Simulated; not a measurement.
# Dielectric response of AlAs (110) films, part 2 of 3

Wanted: ε of zincblende AlAs (110) by finite fields on slabs, and the band edges against the vacuum where run.

Plane-wave DFT, PBE, built-in PAW (the session's first sound run).

So far, gap on the k-mesh (eV): step 2 (relaxation, 10 atoms, units 5) 0.726; step 10 (relaxing the film, 16 atoms, units 8) 0.933; step 11 (single point on the relaxed film, 16 atoms, units 8) 0.933; step 12 (single point, 16 atoms, units 8, field 0.1 V/Å) 0.868; step 13 (single point, 16 atoms, units 8, field -0.1 V/Å) 0.868.

## (15) Relaxing the film, 24 atoms, units 12

This step: plane-wave DFT, PBE, built-in PAW.

System of this step: AlAs (110), 12 units. The cell holds 24 atoms: 12 Al and 12 As. Cell: a = 4.002 Å, b = 5.660 Å, c = 40.012 Å, α = 90.0°, β = 90.0°, γ = 90.0°. It derives from AlAs (zincblende AlAs). Vacuum lies along c.

The input, input.yaml:

```yaml
crystal:
  lattice:
    - [4.00222438, 0.0, 0.0]
    - [0.0, 5.66, 0.0]
    - [0.0, 0.0, 40.0122340983]
  atoms:
    - { symbol: Al, position: [0.5, 0.5, 0.2249312042] }
    - { symbol: As, position: [0.0, 0.75, 0.2249312042] }
    - { symbol: Al, position: [0.0, 0.0, 0.2749437126] }
    - { symbol: As, position: [0.5, 0.25, 0.2749437126] }
    - { symbol: Al, position: [0.5, 0.5, 0.3249562209] }
    - { symbol: As, position: [0.0, 0.75, 0.3249562209] }
    - { symbol: Al, position: [0.0, 0.0, 0.3749687292] }
    - { symbol: As, position: [0.5, 0.25, 0.3749687292] }
    - { symbol: Al, position: [0.5, 0.5, 0.4249812375] }
    - { symbol: As, position: [0.0, 0.75, 0.4249812375] }
    - { symbol: Al, position: [0.0, 0.0, 0.4749937458] }
    - { symbol: As, position: [0.5, 0.25, 0.4749937458] }
    - { symbol: Al, position: [0.5, 0.5, 0.5250062542] }
    - { symbol: As, position: [0.0, 0.75, 0.5250062542] }
    - { symbol: Al, position: [0.0, 0.0, 0.5750187625] }
    - { symbol: As, position: [0.5, 0.25, 0.5750187625] }
    - { symbol: Al, position: [0.5, 0.5, 0.6250312708] }
    - { symbol: As, position: [0.0, 0.75, 0.6250312708] }
    - { symbol: Al, position: [0.0, 0.0, 0.6750437791] }
    - { symbol: As, position: [0.5, 0.25, 0.6750437791] }
    - { symbol: Al, position: [0.5, 0.5, 0.7250562874] }
    - { symbol: As, position: [0.0, 0.75, 0.7250562874] }
    - { symbol: Al, position: [0.0, 0.0, 0.7750687958] }
    - { symbol: As, position: [0.5, 0.25, 0.7750687958] }
kpoints:
  mp_grid: { grid: [8, 6, 1] }
hamiltonian:
  xc: pbe
scf:
  occupations: { method: fixed }
  convergence: { dr2_threshold: 1.0e-09 }
efield:
  axis: 3
  dipole_correction: true
  ramp_position: 0.97
  ramp_width: 0.06
relax:
  f_tol: 0.003
  max_steps: 100
output:
  write_potential: true
  write_density: true
  volumetric_format: npy
```

On the command line:

```sh
$ dft run input.yaml --threads 4 --pin off --max-ram 8192MiB --backend cpu --events-out ev --progress --plain --runs-dir out
```

Elapsed: 9.2 min, on 4 threads of Arm Neoverse V1, shared host; peak memory 3.2 GiB; 36 min of CPU time.

Step by step:

```tsv
step	energy less that of the first step (eV)	largest force component (eV/Å)
1	0.0000	1.3790
2	-0.9592	0.8165
3	-1.3932	0.2772
4	-1.5005	0.0932
5	-1.5025	0.0918
6	-1.5049	0.0092
7	-1.5049	0.0010
```

The run keeps the 2 symmetry operations that it works with, so distortions that break them were not tested.

The atoms that moved most (Å):

```tsv
atom	dx	dy	dz	length
As24	0.000	0.136	0.460	0.480
As2	0.000	0.136	-0.460	0.480
Al23	0.000	0.379	-0.276	0.469
Al1	0.000	0.379	0.276	0.469
Al21	0.000	-0.089	0.282	0.295
Al3	0.000	-0.089	-0.282	0.295
As20	0.000	-0.025	0.172	0.174
As6	0.000	-0.025	-0.172	0.174
```

Running mean over 2.001 Å of the planar mean; the ramp of the sawtooth is left out. Electron's electrostatic potential energy less the highest filled level against z:

```tsv
z (Å)	electron's electrostatic potential energy less the highest filled level (eV)
4	5.21
6	5.15
8	1.71
10	-1.86
12	-1.07
14	-1.21
16	-1.17
18	-1.21
20	-1.18
22	-1.21
24	-1.17
26	-1.21
28	-1.07
30	-1.86
32	1.67
34	5.15
36	5.21
```

The relaxation took 7 steps and lowered the energy by 1.5 eV; the largest force on the free atoms ends at 0.0010 eV/Å.

The gap is 0.92 eV, with the valence edge 5.21 eV and the conduction edge 4.29 eV under the upper vacuum level.

## (16) Side by side

Times are for 4 threads of Arm Neoverse V1, shared host. Results by setting:

```tsv
no.	units	gap by band count (eV)	ionisation energy, upper face (eV)	electron affinity, upper face (eV)	time	memory (GiB)
1	5	0.7261	5.224	4.498	1.9 min	1.3
2	8	0.9332	5.218	4.284	4.4 min	1.9
3	12	0.9245	5.212	4.288	9.2 min	3.2
```

The valence density, planar mean (5) oscillates, so the rows of the table below give means over windows of 2.17 Å about each position, cut where the curve ends. Its maxima inside the range that stand out by 2 % of the span (Å: e/Å³): 8.7: 0.813, 11.0: 0.838, 13.0: 0.831, 15.0: 0.838, 17.3: 0.813. Its minima: 9.7: 0.158, 12.0: 0.166, 14.0: 0.166, 16.3: 0.158.

The runs together. Table of valence density, planar mean by z; means over each step:

```tsv
z (Å)	5 (e/Å³)	8 (e/Å³)	12 (e/Å³)
3.25	9.6e-7	1.2e-6	1.5e-6
5.42	4.0e-4	4.9e-4	6.0e-4
7.59	0.163	0.187	0.213
9.77	0.342	0.332	0.336
11.93	0.416	0.434	0.429
14.11	0.415	0.391	0.391
16.27	0.343	0.411	0.400
18.45	0.150	0.381	0.383
20.62	3.6e-4	0.392	0.382
22.79	8.8e-7	0.357	0.378
24.95	0	0.0461	0.395
```

## (17) The relaxed film, single point, 24 atoms, units 12

The input, input.yaml:

```yaml
crystal:
  lattice:
    - [4.00222438, 0.0, 0.0]
    - [0.0, 5.66, 0.0]
    - [0.0, 0.0, 40.0122340983]
  atoms:
    - { symbol: Al, position: [0.5, 0.5670284324, 0.2318223345] }
    - { symbol: As, position: [0.0, 0.7739414369, 0.2134228215] }
    - { symbol: Al, position: [0.0, -0.0157085322, 0.2679040434] }
    - { symbol: As, position: [0.5, 0.2389996687, 0.2712720625] }
    - { symbol: Al, position: [0.5, 0.4902656181, 0.3222627309] }
    - { symbol: As, position: [0.0, 0.7456578997, 0.3206521451] }
    - { symbol: Al, position: [0.0, -0.0105548443, 0.3720564468] }
    - { symbol: As, position: [0.5, 0.2424908707, 0.3729480381] }
    - { symbol: Al, position: [0.5, 0.4906943728, 0.4237695091] }
    - { symbol: As, position: [0.0, 0.7435505917, 0.4232871559] }
    - { symbol: Al, position: [0.0, -0.0096172932, 0.4743284085] }
    - { symbol: As, position: [0.5, 0.2432517108, 0.4746749572] }
    - { symbol: Al, position: [0.5, 0.4903827086, 0.52567159] }
    - { symbol: As, position: [0.0, 0.7432517143, 0.5253250362] }
    - { symbol: Al, position: [0.0, -0.0093056154, 0.5762304901] }
    - { symbol: As, position: [0.5, 0.2435506029, 0.5767128393] }
    - { symbol: Al, position: [0.5, 0.4894451669, 0.6279435539] }
    - { symbol: As, position: [0.0, 0.7424908856, 0.6270519602] }
    - { symbol: Al, position: [0.0, -0.0097343655, 0.6777372709] }
    - { symbol: As, position: [0.5, 0.2456579155, 0.6793478557] }
    - { symbol: Al, position: [0.5, 0.4842914769, 0.7320959598] }
    - { symbol: As, position: [0.0, 0.7389996804, 0.7287279399] }
    - { symbol: Al, position: [0.0, 0.0670284496, 0.7681776682] }
    - { symbol: As, position: [0.5, 0.2739414482, 0.7865771823] }
kpoints:
  mp_grid: { grid: [8, 6, 1] }
hamiltonian:
  xc: pbe
scf:
  occupations: { method: fixed }
  convergence: { dr2_threshold: 1.0e-09 }
efield:
  axis: 3
  dipole_correction: true
  ramp_position: 0.97
  ramp_width: 0.06
output:
  eigenvalues: true
  dos: { projected: true, e_range: [-7, 7] }
  write_potential: true
  write_density: true
  volumetric_format: npy
checkpoint:
  write: end12.run
  compress: false
  write_wavefunctions: false
```

The job ended after 2.3 min (4 threads; peak memory 3.9 GiB).

Running mean over 2.001 Å of the planar mean; the ramp of the sawtooth is left out. Table of electron's electrostatic potential energy less the highest filled level by z:

z (Å), electron's electrostatic potential energy less the highest filled level (eV) and a bar from the least value:
```
        4       5.21 ##############################
        5       5.21 ##############################
        6       5.15 ##############################
        7       4.32 ##########################
        8       1.71 ###############
        9      -0.74 #####
       10      -1.86 
       11      -1.56 #
       12      -1.07 ###
       13      -1.18 ###
       14      -1.21 ###
       15      -1.24 ###
       16      -1.17 ###
       17      -1.23 ###
       18      -1.21 ###
       19      -1.24 ###
       20      -1.18 ###
       21      -1.24 ###
       22      -1.21 ###
       23      -1.23 ###
       24      -1.17 ###
       25      -1.23 ###
       26      -1.21 ###
       27      -1.18 ###
       28      -1.07 ###
       29      -1.54 #
       30      -1.86 
       31      -0.76 #####
       32       1.67 ###############
       33       4.30 ##########################
       34       5.15 ##############################
       35       5.21 ##############################
       36       5.21 ##############################
```

The gap is 0.92 eV, with the valence edge 5.21 eV and the conduction edge 4.29 eV under the upper vacuum level.

## (18) Single point, 24 atoms, units 12, field 0.1 V/Å

input.yaml, as its differences from that of step 17:

```diff
@@ -36,3 +36,3 @@
   occupations: { method: fixed }
-  convergence: { dr2_threshold: 1.0e-09 }
+  convergence: { dr2_threshold: 1.0e-10 }
 efield:
@@ -42,5 +42,4 @@
   ramp_width: 0.06
+  amplitude: 0.1
 output:
-  eigenvalues: true
-  dos: { projected: true, e_range: [-7, 7] }
   write_potential: true
@@ -48,5 +47 @@
   volumetric_format: npy
-checkpoint:
-  write: end12.run
-  compress: false
-  write_wavefunctions: false
```

It took 2.5 min on 4 threads; peak memory 3.8 GiB.

The dipole is 0.285 e·Å, and the gap on the mesh 0.782 eV.

## (19) Single point, 24 atoms, units 12, field -0.1 V/Å

input.yaml, as its differences from that of step 18:

```diff
@@ -42,3 +42,3 @@
   ramp_width: 0.06
-  amplitude: 0.1
+  amplitude: -0.1
 output:
```

It took 2.5 min on 4 threads; peak memory 3.9 GiB.

The dipole is -0.285 e·Å, and the gap on the mesh 0.782 eV.

## (20) Response with the atoms held, 24 atoms, units 12

This step: plane-wave DFT, PBE, built-in PAW; response to a field along the normal, atoms held.

Local field over the applied field, running mean. From the potentials at -0.1 and 0.1 V/Å; running mean over 2.001 Å, taken twice. Table of local field over applied field by z:

```tsv
z (Å)	local field over applied field
4	0.998
5	0.984
6	0.907
7	0.686
8	0.367
9	0.141
10	0.0819
11	0.0948
12	0.0985
13	0.0970
14	0.101
15	0.104
16	0.104
17	0.104
18	0.105
19	0.105
20	0.104
21	0.105
22	0.105
23	0.104
24	0.104
25	0.104
26	0.101
27	0.0970
28	0.0985
29	0.0950
30	0.0819
31	0.139
32	0.364
33	0.682
34	0.905
35	0.984
```

The induced dipole is that of a conductor 22.75 Å thick.

## (21) Relaxing in the field, 24 atoms, units 12, field 0.05 V/Å

This step: plane-wave DFT, PBE, built-in PAW.

The same pair of relaxations in the field for this thickness.

input.yaml, as its differences from that of step 19:

```diff
@@ -42,3 +42,6 @@
   ramp_width: 0.06
-  amplitude: -0.1
+  amplitude: 0.05
+relax:
+  f_tol: 0.0006
+  max_steps: 70
 output:
```

The job ended after 4.5 min (4 threads; peak memory 3.1 GiB; 18 min of CPU time).

No atom moved by 0.005 Å in the relaxation.

The relaxation took 3 steps and lowered the energy by 6.8e-5 eV; the largest force on the free atoms ends at 1.8e-4 eV/Å.

The dipole is 0.145 e·Å, and the gap on the mesh 0.873 eV.

## (22) Relaxing in the field, 24 atoms, units 12, field -0.05 V/Å

input.yaml, as its differences from that of step 21:

```diff
@@ -42,3 +42,3 @@
   ramp_width: 0.06
-  amplitude: 0.05
+  amplitude: -0.05
 relax:
```

Elapsed: 4.3 min, on 4 threads; peak memory 3.1 GiB; 17 min of CPU time.

Hardly anything moved in the relaxation; the energy changed by under 0.2 meV an atom.

The relaxation took 3 steps and lowered the energy by 6.8e-5 eV; the largest force on the free atoms ends at 1.8e-4 eV/Å.

The dipole is -0.145 e·Å, and the gap on the mesh 0.873 eV.

## (23) Response with the atoms relaxed, 24 atoms, units 12

This step: plane-wave DFT, PBE, built-in PAW; response to a field along the normal, atoms relaxed.

Numbers from this step:

```yaml
equivalent_conductor_thickness_p_eps_0ae: 23.18 Å
inner_field_over_outer_field: 0.08633
local_eps_in_the_middle: 11.58
```

Local field over the applied field, running mean. From the potentials at -0.05 and 0.05 V/Å; running mean over 2.001 Å, taken twice. Table of local field over applied field by z:

z (Å), local field over applied field and a bar:
```
        4      0.998 ##############################
        5      0.984 ##############################
        6      0.906 ###########################
        7      0.695 #####################
        8      0.376 ###########
        9      0.110 ##
       10      0.037 
       11      0.080 #
       12      0.098 ##
       13      0.084 #
       14      0.079 #
       15      0.086 ##
       16      0.088 ##
       17      0.084 #
       18      0.083 #
       19      0.086 ##
       20      0.087 ##
       21      0.086 ##
       22      0.083 #
       23      0.084 #
       24      0.088 ##
       25      0.086 ##
       26      0.079 #
       27      0.084 #
       28      0.097 ##
       29      0.080 #
       30      0.037 
       31      0.108 ##
       32      0.372 ##########
       33      0.692 ####################
       34      0.904 ###########################
       35      0.984 ##############################
```

The induced dipole is that of a conductor 23.18 Å thick.

## (24) Electronic ε from the series

This step: plane-wave DFT, PBE, built-in PAW; permittivity from the thickness series, atoms held.

Each added layer adds t(1 − 1/ε) to the dipole term, so the slope against thickness gives ε without a choice of where the film ends.

Numbers from this step:

```yaml
slope: 0.8949
intercept_of_the_fit: 2.230 Å
eps_of_the_interior: 9.519
```

Table of equivalent conductor thickness by distance between the outer atoms:

```tsv
distance between the outer atoms (Å)	equivalent conductor thickness (Å)
8.63	9.96
14.78	15.5
22.93	22.8
```

By hand, from the thinnest and the thickest film: slope = (22.754 − 9.956) / (22.933 − 8.632) = 0.895, so ε = 1/(1 − 0.895) = 9.51.

## (25) Static ε from the series

This step: plane-wave DFT, PBE, built-in PAW; permittivity from the thickness series, atoms relaxed.

The same fit for the relaxed films. The nearer its slope lies to 1, the more ε hangs on small errors.

Numbers from this step:

```yaml
slope: 0.9134
intercept_of_the_fit: 2.235 Å
eps_of_the_interior: 11.54
```

Table of equivalent conductor thickness by distance between the outer atoms:

```tsv
distance between the outer atoms (Å)	equivalent conductor thickness (Å)
8.63	10.1
22.93	23.2
```

By hand, from the thinnest and the thickest film: slope = (23.181 − 10.119) / (22.933 − 8.632) = 0.913, so ε = 1/(1 − 0.913) = 11.5. One nm of such a film has the capacitance of 3.9/11.5 = 0.34 nm of SiO₂ (its equivalent oxide thickness).

## (26) The bulk crystal

This step: plane-wave DFT, PBE, built-in PAW.

System of this step: zincblende AlAs. Symmetry: F-43m, No. 216, cubic system. The conventional cell has a = 5.660 Å, b = 5.660 Å, c = 5.660 Å, α = 90.00°, β = 90.00°, γ = 90.00°. Nearest to Al lie 4 As at 2.45 Å. As has 4 Al at 2.45 Å nearest. Farther neighbours are not listed.

Band edges are better read in the bulk than in a thin slab, where confinement and surface states shift them. The bulk run gives them against its mean potential.

The input, input.yaml:

```yaml
crystal:
  lattice:
    - [0.0, 2.83, 2.83]
    - [2.83, 0.0, 2.83]
    - [2.83, 2.83, 0.0]
  atoms:
    - { symbol: Al, position: [0.0, 0.0, 0.0] }
    - { symbol: As, position: [0.25, 0.25, 0.25] }
kpoints:
  mp_grid: { grid: [10, 10, 10] }
  band_path: { path: [VBM, CBM], npoints: 1 }
hamiltonian:
  xc: pbe
scf:
  occupations: { method: fixed }
  convergence: { dr2_threshold: 1.0e-09 }
output:
  eigenvalues: true
checkpoint:
  write: bulk.run
  compress: false
  write_wavefunctions: false
```

The job ended after 2 s (4 threads; peak memory 0.31 GiB).

This step gave:

```yaml
gap_on_the_k_mesh: 1.445 eV
gap_along_the_path: 1.445 eV
smallest_direct_gap_along_the_path: 2.058 eV
gap_the_smaller_of_path_and_mesh: 1.445 eV
```

The gap is 1.44 eV.

(Continued in part 3 of 3.)

[Logs are printed without paths, hosts, clocks, repeated set-up lines and the standing remarks that a program may print on its own settings, such as how far it seeks lower states.]

[Hosts, paths, dates, database ids (printed as entryN), source tags and the programs' standing remarks are cut or masked in the printed files.]

[Maps of the electrostatic potential energy from the program leave out the sawtooth potential of an applied field or a dipole correction, so their vacuum need not be flat; planar profiles and work functions include it.]
